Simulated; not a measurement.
## From PBE to G0W0: Y2CF2/Y2CF2 (MXene multilayer)

Wanted: the fundamental gap of Y2CF2/Y2CF2 (MXene multilayer) with a many-body correction, and what it costs.

Method: PBE, then G0W0 on it, plane waves, PAW.

Report form: the programs' logs are mostly left out.

## Step 1: The starting structure

The cell holds 10 atoms: 2 C, 4 Y and 4 F. Its edges and angles: a = 3.560 Å, b = 3.560 Å, c = 50.600 Å, α = 90.0°, β = 90.0°, γ = 120.0°. It derives from C1F2Y2. Regions: layer 1 (Y2CF2), 5 atoms (1 C, 2 Y and 2 F); layer 2 (Y2CF2), 5 atoms (1 C, 2 Y and 2 F). Vacuum lies along c.

As a file:

```xyz
10
Lattice="3.5600 0.0000 0.0000 -1.7800 3.0831 0.0000 0.0000 0.0000 50.6000" Properties=species:S:1:pos:R:3
C     0.0000    0.0000   21.7000
Y     0.0000    2.0554   23.0000
Y     1.7800    1.0277   20.4000
F     1.7800    1.0277   23.9500
F     0.0000    2.0554   19.4500
C     0.0000    0.0000   28.9000
Y     0.0000    2.0554   30.2000
Y     1.7800    1.0277   27.6000
F     1.7800    1.0277   31.1500
F     0.0000    2.0554   26.6500
```

The start is a generated structure, not a measured one. At the settings of the band run the largest force is still 0.07 eV/Å. The default PAW set here is soft_2. Its files were made with PBE. The Coulomb interaction is cut off across the vacuum.

## Step 2: Relaxation

Gaps follow bond lengths, so the structure is brought to rest first.

This step: DFT, PBE-D3(BJ), plane waves, PAW.

Input file input.yaml:

```yaml
crystal:
  lattice:
    - [3.56, 0.0, 0.0]
    - [-1.78, 3.0830504375, 0.0]
    - [0.0, 0.0, 50.6]
  atoms:
    - { symbol: C, position: [0.0, 0.0, 0.4288537549] }
    - { symbol: "Y", position: [0.3333333333, 0.6666666667, 0.4545454545] }
    - { symbol: "Y", position: [0.6666666667, 0.3333333333, 0.4031620553] }
    - { symbol: F, position: [0.6666666667, 0.3333333333, 0.4733201581] }
    - { symbol: F, position: [0.3333333333, 0.6666666667, 0.3843873518] }
    - { symbol: C, position: [0.0, 0.0, 0.5711462451] }
    - { symbol: "Y", position: [0.3333333333, 0.6666666667, 0.5968379447] }
    - { symbol: "Y", position: [0.6666666667, 0.3333333333, 0.5454545455] }
    - { symbol: F, position: [0.6666666667, 0.3333333333, 0.6156126482] }
    - { symbol: F, position: [0.3333333333, 0.6666666667, 0.5266798419] }
  periodic: [true, true, false]
kpoints:
  mp_grid: { grid: [9, 9, 1] }
hamiltonian:
  xc: pbe
  dispersion: d3bj
scf:
  occupations: { method: fermi_dirac, width: 0.02 }
relax:
  f_tol: 0.01
  max_steps: 100
  cell: {}
```

On the command line:

```console
$ dft run input.yaml --threads 4 --pin off --max-ram 17510MiB --backend cpu --events-out ev --progress --plain --runs-dir out
```

It took 72 s on 4 threads of Arm Neoverse V1, shared host; peak memory 1.2 GiB.

Step by step:

```tsv
step	energy less that of the first step (eV)	largest force component (eV/Å)	volume (Å³)
1	0.0000	1.6239	555.37
2	-0.7919	0.7311	561.74
3	-0.9703	0.0859	566.31
4	-1.0193	0.2423	556.69
5	-1.0430	0.1024	561.43
6	-1.0493	0.0365	564.67
7	-1.0495	0.0060	564.57
8*	-1.0558	0.0059	564.57
9	-1.0555	0.0017	565.14
10*	-1.0560	0.0017	565.14
```

Relaxation steps marked * repeat the geometry before them on a plane-wave basis chosen anew for their cell, so energy and pressure can jump there.

The run keeps the 12 symmetry operations that it works with, so distortions that break them were not tested.

```tsv
cell as run	before	after	change
a (Å)	3.560	3.591	+0.9 %
b (Å)	3.560	3.591	+0.9 %
```

The atoms that moved most (Å, along periodic axes as changes of fractional coordinates times the final cell, across vacuum about the mean position):

```tsv
atom	dx	dy	dz	length
F10	0.000	0.000	-0.583	0.583
F4	0.000	0.000	0.583	0.583
Y2	0.000	0.000	0.408	0.408
Y8	0.000	0.000	-0.408	0.408
C1	0.000	0.000	0.348	0.348
C6	0.000	0.000	-0.348	0.348
Y7	0.000	0.000	-0.283	0.283
Y3	0.000	0.000	0.283	0.283
```

Final coordinates:

```cif
data_structure
_symmetry_space_group_name_H-M 'P 1'
_symmetry_Int_Tables_number 1
_cell_length_a 3.5912
_cell_length_b 3.5912
_cell_length_c 50.6000
_cell_angle_alpha 90.000
_cell_angle_beta 90.000
_cell_angle_gamma 120.000
_cell_volume 565.14
loop_
_atom_site_label
_atom_site_type_symbol
_atom_site_fract_x
_atom_site_fract_y
_atom_site_fract_z
_atom_site_occupancy
C1 C 0.00000 0.00000 0.43573 1
Y2 Y 0.33333 0.66667 0.46261 1
Y3 Y 0.66667 0.33333 0.40875 1
F4 F 0.66667 0.33333 0.48484 1
F5 F 0.33333 0.66667 0.38583 1
C6 C 0.00000 0.00000 0.56427 1
Y7 Y 0.33333 0.66667 0.59125 1
Y8 Y 0.66667 0.33333 0.53739 1
F9 F 0.66667 0.33333 0.61417 1
F10 F 0.33333 0.66667 0.51516 1
```

## Step 3: The PBE band structure

Levels along a band path, at the cheap level, show where the edges lie and whether the meshes to come will hold them.

This step: DFT, PBE, plane waves, PAW.

The cell differs from the one that the last finished run ended in (c 50.600 → 46.300 Å).

Input file input.yaml:

```yaml
crystal:
  lattice:
    - [3.5911971115, 0.0, 0.0]
    - [-1.7955985558, 3.1100679286, 0.0]
    - [0.0, 0.0, 46.3]
  atoms:
    - { symbol: C, position: [0.0, 0.0, 0.4297657445] }
    - { symbol: "Y", position: [0.3333333333, 0.6666666667, 0.4591384985] }
    - { symbol: "Y", position: [0.6666666667, 0.3333333333, 0.4002769167] }
    - { symbol: F, position: [0.6666666667, 0.3333333333, 0.4834332773] }
    - { symbol: F, position: [0.3333333333, 0.6666666667, 0.375222731] }
    - { symbol: C, position: [0.0, 0.0, 0.5702342555] }
    - { symbol: "Y", position: [0.3333333333, 0.6666666667, 0.5997230833] }
    - { symbol: "Y", position: [0.6666666667, 0.3333333333, 0.5408615015] }
    - { symbol: F, position: [0.6666666667, 0.3333333333, 0.624777269] }
    - { symbol: F, position: [0.3333333333, 0.6666666667, 0.5165667227] }
  periodic: [true, true, false]
kpoints:
  mp_grid: { grid: [6, 6, 1] }
  band_path:
    path:
      - [0, 0, 0]
      - [0.5, 0, 0]
      - [0.3333333333333, 0.3333333333333, 0]
      - [0, 0, 0]
    npoints: 10
hamiltonian:
  xc: pbe
scf:
  occupations: { method: fermi_dirac, width: 0.02 }
  n_extra_bands: 7
output:
  eigenvalues: true
  forces: true
  stress: true
  write_density: true
  write_potential: true
  elf: true
  volumetric_format: npy
```

Run time: 11 s. Hardware: 4 threads; peak memory 1.1 GiB; 43 s of CPU time.

Numbers from this step:

* filled bands: 40
* gap: 1.118 eV
* valence top at: Γ
* conduction bottom at: M
* least direct gap: 1.278 eV
* cell height: 46.30 Å
* thickness between outer atoms: 11.55 Å
* ionisation potential (top face): 4.243 eV
* electron affinity (top face): 3.125 eV

The gap is indirect, with the least direct gap 0.16 eV higher.

The electronic bands at the labelled points (eV, zero at the top of the highest nominally filled band):

```tsv
point	band 37	band 38	band 39	band 40	band 41	band 42	band 43	band 44
Γ	0.00	0.00	0.00	0.00	2.83	2.85	3.10	3.10
halfway	-0.88	-0.81	-0.15	-0.12	1.88	2.01	3.32	3.54
M	-0.58	-0.53	-0.18	-0.16	1.12	1.31	4.25	4.58
halfway	-0.70	-0.67	-0.58	-0.54	1.95	2.12	3.96	4.29
K	-1.14	-1.14	-0.58	-0.56	2.84	3.06	3.86	3.86
halfway	-0.85	-0.80	-0.42	-0.42	2.58	2.59	2.69	2.75
Γ	0.00	0.00	0.00	0.00	2.83	2.85	3.10	3.10
```

Electrostatic potential energy in the ca plane at fractional y = 0.333, with atoms of Y and F within 0.2 Å of it. With pseudopotentials it is smooth inside the atoms' cores, unlike the true potential.

Ten even steps from '0' (-57 eV) to '9' (0 eV), each cell a mean:
```
99999999999999999876568999988999999876568999
99999999999999999841014899999844799741015899
99999999999999998720002799999511398720002799
99999999999999998730003799999621499730003799
99999999999999999863236899999977999863236899
99999999999999999987778999988899999987788999
99999999999999999999999999877889999999999999
99999999999999999999999999877789999999999999
99999999999999999998889999888889999998889999
```
Columns run along c (16.0 Å, from fractional 0.24 to 0.59 of the cell; values clipped at the 3rd and 97th percentile), rows up along a (3.6 Å). Atoms in or near the plane, at fractional coordinates: Y at (0.40, 0.67), F at (0.48, 0.67), Y at (0.54, 0.67).

Valence density in the ca plane at fractional y = 0.333, with atoms of Y and F within 0.2 Å of it. It is the smooth field of the valence electrons, not physical close to the nuclei.

Values in units of 1e0 e/Å³, 5 rows by 16 columns, each cell a mean:
```
0.0 0.0 0.0 0.0 0.0 0.0 0.0 0.1 1.4 0.7 0.1 0.2 1.3 0.2 0.7 1.4
0.0 0.0 0.0 0.0 0.0 0.0 0.0 0.3 3.1 1.7 0.1 0.4 7.6 0.8 1.8 3.1
0.0 0.0 0.0 0.0 0.0 0.0 0.0 0.1 1.6 0.8 0.1 0.2 1.5 0.3 0.8 1.5
0.0 0.0 0.0 0.0 0.0 0.0 0.0 0.1 0.2 0.2 0.3 0.3 0.1 0.1 0.2 0.2
0.0 0.0 0.0 0.0 0.0 0.0 0.0 0.1 0.1 0.2 0.3 0.3 0.1 0.1 0.1 0.2
```
Columns run along c (16.0 Å, from fractional 0.21 to 0.56 of the cell), rows up along a (3.6 Å). Atoms in or near the plane, at fractional coordinates: Y at (0.40, 0.67), F at (0.48, 0.67), Y at (0.54, 0.67).

## Step 4: The quasiparticle correction

Now the one-shot GW correction: screening in the RPA, then the self-energy of the levels asked for.

This step: G0W0 on PBE, plane waves, PAW.

input.yaml, the sections that differ from step 3:

```yaml
kpoints:
  mp_grid: { grid: [6, 6, 1] }
scf:
  occupations: { method: fixed }
  convergence: { dr2_threshold: 1.0e-10 }
gw:
  n_empty_bands: 415
  ecut_chi: 50.0
  qp_bands: [v3, c3]
  qp_kpoints: band_edges
  screening: { model: contour_deformation }
# crystal, hamiltonian: as in step 3
# output: removed
```

Wall time 4.5 min (4 threads); peak memory 3.5 GiB.

Numbers from this step:

- bands summed: 455
- plane waves in the screening matrix: 401
- q-points in the mesh: 36
- G0W0 gap on the mesh: 1.895 eV
- k of the valence top: 0, 0, 0
- k of the conduction bottom: 0, -0.5, 0
- starting gap on the mesh: 1.118 eV
- Z at the valence top: 0.7092
- Z at the conduction bottom: 0.7423
- least direct G0W0 gap on the computed points: 2.075 eV

The gap on the mesh goes from 1.12 eV to 1.89 eV, a correction of +0.78 eV. Between the two edge states, bare exchange in place of the xc potential would open the gap by 6.46 eV, and correlation takes back 5.69 eV.

Limits: finite bands, cutoff and mesh; coarse mesh for a sheet; no spin-orbit coupling. v1 is the top filled band, c1 the lowest empty one. The levels before and after the correction (eV, zero at the valence-band top of each column):

```tsv
	conduction bottom	valence top
Kohn-Sham	1.12	0.00
G0W0	1.89	0.00
```

```tsv
	level	occupation	energy (eV)
Kohn-Sham	Γ v3-v1	2	-0.001
Kohn-Sham	Γ c1	0	2.832
Kohn-Sham	Γ c2	0	2.855
Kohn-Sham	Γ c3	0	3.101
Kohn-Sham	(0 -0.5 0) v3	2	-0.534
Kohn-Sham	(0 -0.5 0) v2	2	-0.179
Kohn-Sham	(0 -0.5 0) v1	2	-0.160
Kohn-Sham	(0 -0.5 0) c1	0	1.118
Kohn-Sham	(0 -0.5 0) c2	0	1.313
Kohn-Sham	(0 -0.5 0) c3	0	4.250
G0W0	Γ v3-v1	2	-0.001
G0W0	Γ c1	0	3.341
G0W0	Γ c2	0	3.380
G0W0	Γ c3	0	4.071
G0W0	(0 -0.5 0) v3	2	-0.685
G0W0	(0 -0.5 0) v2	2	-0.200
G0W0	(0 -0.5 0) v1	2	-0.180
G0W0	(0 -0.5 0) c1	0	1.895
G0W0	(0 -0.5 0) c2	0	2.104
G0W0	(0 -0.5 0) c3	0	5.106
```

The parts of the quasiparticle energy at the two band edges (eV; QP = start + Σx + Σc − Vxc):

```tsv
run	edge	start	Σx	Σc	Vxc	Z	QP
G0W0	valence top	-4.24	-17.08	1.96	-15.06	0.71	-4.30
G0W0	conduction bottom	-3.13	-8.69	-3.73	-13.13	0.74	-2.41
```

## Step 5: What spin-orbit coupling does to the gap

Spin-orbit coupling can split or shift the edges; a non-collinear run measures by how much.

This step: DFT, PBE with spin-orbit coupling, plane waves, PAW.

input.yaml, the sections that differ from step 4:

```yaml
kpoints:
  mp_grid: { grid: [6, 6, 1] }
  band_path:
    path: [[0.0, 0.0, 0.0], [0.5, 0.0, 0.0], [0.3333333333, 0.3333333333, 0.0]]
    npoints: 1
scf:
  occupations: { method: fermi_dirac, width: 0.02 }
  n_extra_bands: 14
magnetization:
  noncollinear: true
  spin_orbit: true
output:
  eigenvalues: true
  forces: true
  stress: true
  write_density: true
  write_potential: true
  elf: true
  volumetric_format: npy
# crystal, hamiltonian: as in step 4
# gw: removed
```

The job ended after 56 s (4 threads; peak memory 3.2 GiB; 3.6 min of CPU time).

This step gave:

- gap: 1.114 eV
- valence top at: Γ
- conduction bottom at: M
- least direct gap: 1.275 eV
- cell height: 46.30 Å
- thickness between outer atoms: 11.55 Å
- ionisation potential (top face): 4.238 eV
- electron affinity (top face): 3.124 eV

The gap is that of PBE.

With spin-orbit coupling the PBE gap goes from 1.118 eV to 1.114 eV, a change of −0.003 eV, read at the same corners and edge points and on the mesh. Added to the G0W0 gap, 1.895 eV, it gives 1.891 eV.

## Step 6: Summary of results

```json
{
 "PBE gap": "1.12 eV, indirect",
 "G0W0 gap on the mesh": "1.89 eV, from k = Γ to k = (0.000, -0.500, 0.000)",
 "with the spin-orbit change": "1.89 eV",
 "GW settings": "6×6×1 mesh, 415 empty bands, screening to 50 eV",
 "known limits": "not at the basis limit; coarse mesh for a sheet"
}
```

G0W0 changes the gap by +0.78 eV, from 1.12 eV to 1.89 eV on the mesh: the valence edge shifts by −0.06 eV and the conduction edge by +0.72 eV on the run's own scale; in a sheet such absolute shifts are far from their band limit. Z is 0.71 and 0.74 at the edges, as usual for well-defined quasiparticles. The GW step took 4.5 min, about 25 times the 11 s of the PBE step. The run is at finite bands, cutoff and mesh; with a second rung (213 bands and 28 eV gave 1.80 eV, 455 bands and 50 eV 1.89 eV), a line in one over the bands estimates the limit at 1.97 eV on this mesh. Here neighbouring layers have come within bonding distance, so this is no stack of separate sheets. The mesh in the plane is coarse for a sheet; gap and any exciton binding can still move on denser ones.

[Paths, hosts, dates, memory and timing lines, banners, echoed tables and standing remarks are left out of the program output.]

[Logs are printed without paths, hosts, clocks, repeated set-up lines and the standing remarks that a program may print on its own settings, such as how far it seeks lower states.]

[Runs of the session that timed out or met a known fault of the program may be left out.]

[Cells called generated may have been cut or substituted from an entry of the Crystallography Open Database or the Materials Project.]

[Hosts, paths, dates, database ids (printed as entryN), source tags and the programs' standing remarks are cut or masked in the printed files.]
